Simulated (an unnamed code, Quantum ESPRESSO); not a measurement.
# Screening and band shifts of 1T-IrS2, 1 layer, part 6 of 6

Aim: how 1T-IrS2, 1 layer screens a field along its normal, and what the field does to its bands.

Quantum ESPRESSO 7.5; plane-wave DFT, PBE, GBRV ultrasoft pseudopotentials; geometry and cross-check by the unnamed code with PAW datasets.

So far. Step 14 (Valence density): The density integrates to 27.000 electrons, as the 27 of the input ask. Step 19 (The same in the unnamed code: field 0.1 V/Å): At 0.1 V/Å the unnamed code's dipole is 0.0272 e Å against 0.0271 from pw.x.

### Step 22. SCF with pw.x, with eopreg = 0.01

A sensitivity test on the input.

Level of this step: plane-wave DFT, PBE, GBRV ultrasoft pseudopotentials (Quantum ESPRESSO 7.5).

Input file f1.w0.in:

```
&control
  prefix = 'f1.w0'
  outdir = './out'
  pseudo_dir = './pseudo'
  calculation = 'scf'
  tprnfor = .true.
  tefield = .true.
  dipfield = .true.
/
&system
  ibrav = 0
  nat = 3
  ntyp = 2
  ecutwfc = 40
  ecutrho = 200
  occupations = 'smearing'
  smearing = 'fd'
  degauss = 0.004
  edir = 3
  emaxpos = 0.97
  eopreg = 0.01
  eamp = 0.00194469
/
&electrons
  conv_thr = 1e-09
  mixing_beta = 0.4
  electron_maxstep = 120
  mixing_mode = 'plain'
/
ATOMIC_SPECIES
  S   32.0600  s_pbe_v1.4.uspp.F.UPF
  Ir  192.2170  ir_pbe_v1.2.uspp.F.UPF
CELL_PARAMETERS angstrom
  3.56180968393974 0.00000000000000 0.00000000000000
  -1.78090484196987 3.08461766973724 0.00000000000000
  0.00000000000000 0.00000000000000 19.62775523620000
ATOMIC_POSITIONS crystal
  S   0.666666666667 0.333333333333 0.439148526026
  Ir  -0.000000000000 -0.000000000000 0.499999993362
  S   0.333333333333 0.666666666667 0.560851480611
K_POINTS automatic
  12 12 1 0 0 0
```

The run is started by

```
$ OMP_NUM_THREADS=1 mpirun -n 4 pw.x -nk 4 -in f1.w0.in > f1.w0.out
```

What it wrote:

```text
[banner, memory and clock lines left out]
Program PWSCF v.7.5 starts
[citation notice left out]

[...]
bravais-lattice index     =            0
     lattice parameter (alat)  =       6.7308  a.u.
     unit-cell volume          =    1455.2556 (a.u.)^3
     number of atoms/cell      =            3
     number of atomic types    =            2
     number of electrons       =        27.00
     number of Kohn-Sham states=           18
     kinetic-energy cutoff     =      40.0000  Ry
     charge density cutoff     =     200.0000  Ry
     scf convergence threshold =      1.0E-09
     mixing beta               =       0.4000
     number of iterations used =            8  plain     mixing
     Exchange-correlation= SLA  PW   PBE  PBE
                           (   1   4   3   4   0   0   0)

[...]
PseudoPot. # 1 for S  read from file:
     ./pseudo/s_pbe_v1.4.uspp.F.UPF
     Pseudo is Ultrasoft + core correction, Zval =  6.0
     Generated by new atomic code, or converted to UPF format
     Using radial grid of  907 points,  6 beta functions with:
                l(1) =   0
                l(2) =   0
                l(3) =   1
                l(4) =   1
                l(5) =   2
                l(6) =   2
     Q(r) pseudized with  8 coefficients,  rinner =    1.300   1.300   1.300
                                                       1.300   1.300

     PseudoPot. # 2 for Ir read from file:
     ./pseudo/ir_pbe_v1.2.uspp.F.UPF
     Pseudo is Ultrasoft + core correction, Zval = 15.0
     Generated by new atomic code, or converted to UPF format
     Using radial grid of  983 points,  7 beta functions with:
                l(1) =   0
                l(2) =   0
                l(3) =   1
                l(4) =   1
                l(5) =   1
                l(6) =   2
                l(7) =   2
     Q(r) pseudized with  8 coefficients,  rinner =    1.400   1.400   1.400
                                                       1.400   1.400

     atomic species   valence    mass     pseudopotential
     S                 6.00    32.06000     S ( 1.00)
     Ir               15.00   192.21700     Ir( 1.00)

     No symmetry found

[...]
number of k points=    74  Fermi-Dirac smearing, width (Ry)=  0.0040
[...]
Dense  grid:    69443 G-vectors     FFT dimensions: (  32,  32, 180)

     Smooth grid:    49739 G-vectors     FFT dimensions: (  27,  27, 150)

     Initial potential from superposition of free atoms

     starting charge      26.4999, renormalised to      27.0000

     negative rho (up, down):  3.727E-01 0.000E+00

     Adding external electric field

     Computed dipole along edir(3) :
        Dipole               -0.0000 Ry au,         -0.0000 Debye
        Dipole field         -0.0000 Ry au,

        E field amplitude [Ha a.u.]:  1.9447E-03
        Potential amp.        0.1428 Ry
        Total length         36.7202 bohr

     Starting wfcs are   20 randomized atomic wfcs

     Self-consistent Calculation

     iteration #  1     ecut=    40.00 Ry     beta= 0.40
     Davidson diagonalization with overlap
     ethr =  1.00E-02,  avg # of iterations =  5.6

     negative rho (up, down):  3.235E-01 0.000E+00

     Adding external electric field

     Computed dipole along edir(3) :
        Dipole                0.1150 Ry au,          0.2924 Debye
        Dipole field          0.0010 Ry au,

        E field amplitude [Ha a.u.]:  1.9447E-03
        Potential amp.        0.0699 Ry
        Total length         36.7202 bohr

     total energy              =    -229.35566264 Ry
     estimated scf accuracy    <       1.89383635 Ry

     iteration #  2     ecut=    40.00 Ry     beta= 0.40
[...]
negative rho (up, down):  3.308E-01 0.000E+00

[...]
Dipole               -0.1006 Ry au,         -0.2558 Debye
[...]
E field amplitude [Ha a.u.]:  1.9447E-03
[...]
total energy              =    -229.77601215 Ry
     estimated scf accuracy    <       1.64996870 Ry

     iteration #  3     ecut=    40.00 Ry     beta= 0.40
[...]
negative rho (up, down):  3.270E-01 0.000E+00

[...]
Dipole                0.1330 Ry au,          0.3382 Debye
[...]
E field amplitude [Ha a.u.]:  1.9447E-03
[...]
total energy              =    -230.00437512 Ry
     estimated scf accuracy    <       0.11891048 Ry

     iteration #  4     ecut=    40.00 Ry     beta= 0.40
[...]
negative rho (up, down):  3.152E-01 0.000E+00

[...]
Dipole                0.0610 Ry au,          0.1549 Debye
[...]
E field amplitude [Ha a.u.]:  1.9447E-03
[...]
total energy              =    -230.02307198 Ry
     estimated scf accuracy    <       0.04372879 Ry

     iteration #  5     ecut=    40.00 Ry     beta= 0.40
[...]
negative rho (up, down):  3.130E-01 0.000E+00

[...]
Dipole                0.0382 Ry au,          0.0970 Debye
[...]
E field amplitude [Ha a.u.]:  1.9447E-03
[...]
total energy              =    -230.02593993 Ry
     estimated scf accuracy    <       0.00261379 Ry

     iteration #  6     ecut=    40.00 Ry     beta= 0.40
[...]
negative rho (up, down):  3.114E-01 0.000E+00

[...]
Dipole                0.0537 Ry au,          0.1365 Debye
[...]
E field amplitude [Ha a.u.]:  1.9447E-03
[...]
total energy              =    -230.02644775 Ry
     estimated scf accuracy    <       0.00128336 Ry

[...]
iteration # 10     ecut=    40.00 Ry     beta= 0.40
[...]
negative rho (up, down):  3.118E-01 0.000E+00

[...]
Dipole                0.0513 Ry au,          0.1304 Debye
[...]
E field amplitude [Ha a.u.]:  1.9447E-03
[...]
total energy              =    -230.02659566 Ry
     estimated scf accuracy    <       0.00000014 Ry

     iteration # 11     ecut=    40.00 Ry     beta= 0.40
[...]
negative rho (up, down):  3.118E-01 0.000E+00

[...]
Dipole                0.0513 Ry au,          0.1305 Debye
[...]
E field amplitude [Ha a.u.]:  1.9447E-03
[...]
total energy              =    -230.02659569 Ry
     estimated scf accuracy    <       0.00000005 Ry

     iteration # 12     ecut=    40.00 Ry     beta= 0.40
[...]
negative rho (up, down):  3.118E-01 0.000E+00

[...]
Dipole                0.0513 Ry au,          0.1304 Debye
[...]
E field amplitude [Ha a.u.]:  1.9447E-03
[...]
total energy              =    -230.02659569 Ry
     estimated scf accuracy    <          3.8E-09 Ry

     iteration # 13     ecut=    40.00 Ry     beta= 0.40
[...]
negative rho (up, down):  3.118E-01 0.000E+00

[...]
Dipole                0.0514 Ry au,          0.1306 Debye
[...]
E field amplitude [Ha a.u.]:  1.9447E-03
[...]
End of self-consistent calculation

          k = 0.0000 0.0000 0.0000 (  6231 PWs)   bands (ev):

   -50.6284 -50.6284 -50.6283 -16.1920 -13.8315  -7.2884  -7.2884  -7.0408
    -3.9666  -3.9666  -2.7789  -2.3557  -2.3557  -2.0000   1.9572   1.9572
     3.1864   3.6592

          k = 0.0000 0.0962 0.0000 (  6217 PWs)   bands (ev):

   -50.6307 -50.6290 -50.6280 -16.1030 -13.8572  -7.2933  -7.2282  -6.9599
    -4.2277  -4.1223  -2.7989  -2.6113  -2.2102  -1.6427   1.4854   1.8188
     3.3330   3.8386

[...]
the Fermi energy is    -1.7285 ev

!    total energy              =    -230.02659572 Ry
     estimated scf accuracy    <          7.8E-10 Ry
     smearing contrib. (-TS)   =      -0.00233060 Ry
     internal energy E=F+TS    =    -230.02426512 Ry

     The total energy is F=E-TS. E is the sum of the following terms:
     one-electron contribution =   -1041.80523751 Ry
     hartree contribution      =     523.47007212 Ry
     xc contribution           =     -67.22864355 Ry
     ewald contribution        =     355.53972086 Ry
     electric field correction =      -0.00017703 Ry

     convergence has been achieved in  13 iterations

     negative rho (up, down):  3.118E-01 0.000E+00

     Forces acting on atoms (cartesian axes, Ry/au):

     atom    1 type  1   force =    -0.00000008    0.00000003   -0.00175060
     atom    2 type  2   force =     0.00000007    0.00000003    0.00147908
     atom    3 type  1   force =     0.00000001   -0.00000006    0.00027151

     Total force =     0.002308     Total SCF correction =     0.000135

[...]
```

Beside the run it was changed from:

| quantity | this run | unchanged run | difference |
| --- | --- | --- | --- |
| dipole along the normal (e·Å) | 0.02719 | 0.02713 | 6.2e-5 |
| free energy (eV) | -3129.671 | -3129.671 | -1.4e-7 |
| SCF iterations | 13 | 9 |  |

The free energy moves by -4.5e-05 meV an atom.

This run starts from superposed atoms, the unchanged one from a saved density, so their iteration counts don't compare.

The physical values in this table move by up to 0.23 %.

### Step 23. By hand

α = Δp/E = (0.02713 − (0.00002)) e Å / 0.1 V/Å = 0.2711 e Å²/V; times e/(4πε₀) = 14.40 V Å this is 3.903 Å³. With A = 10.987 Å², 4πα/A = 4.464 Å.

### Step 24. Summary of results

- polarisability along the normal, a cell: 3.90 Å³
- sheet polarisability 4πα/A: 4.46 Å
- dipole without a field: 0 e·Å

In words: The sheet answers a field with a polarisability of 3.90 Å³ a cell, or 4πα/A = 4.46 Å (PBE, GBRV ultrasoft). In pw.x the dipole follows the field linearly over the range tried. A perfect conductor 4.46 Å thick would screen alike; the outer atoms lie 2.39 Å apart. At 0.1 V/Å the sheet takes 0.446 eV off the potential drop. Quantum ESPRESSO and the unnamed code give 3.903 and 3.910 Å³ for the polarisability (pw.x from 0 and 0.1 V/Å, the unnamed code from ±0.1 V/Å), which agree. The ions stay at their zero-field places, so this is the electrons' response alone. Without a field the sheet has no gap. Spin-orbit coupling is left out; depending on the atoms that carry the levels of interest, it can split and shift them by tenths of an eV to an eV or more. The runs have no spin polarisation although the electron count is odd.

[Logs are printed without paths, hosts, clocks, repeated set-up lines and the standing remarks that a program may print on its own settings, such as how far it seeks lower states.]

[Hosts, paths, dates, database ids (printed as entryN), source tags and the programs' standing remarks are cut or masked in the printed files.]

[Maps of the electrostatic potential energy from the unnamed code leave out the sawtooth potential of an applied field or a dipole correction, so their vacuum need not be flat; planar profiles and work functions include it.]
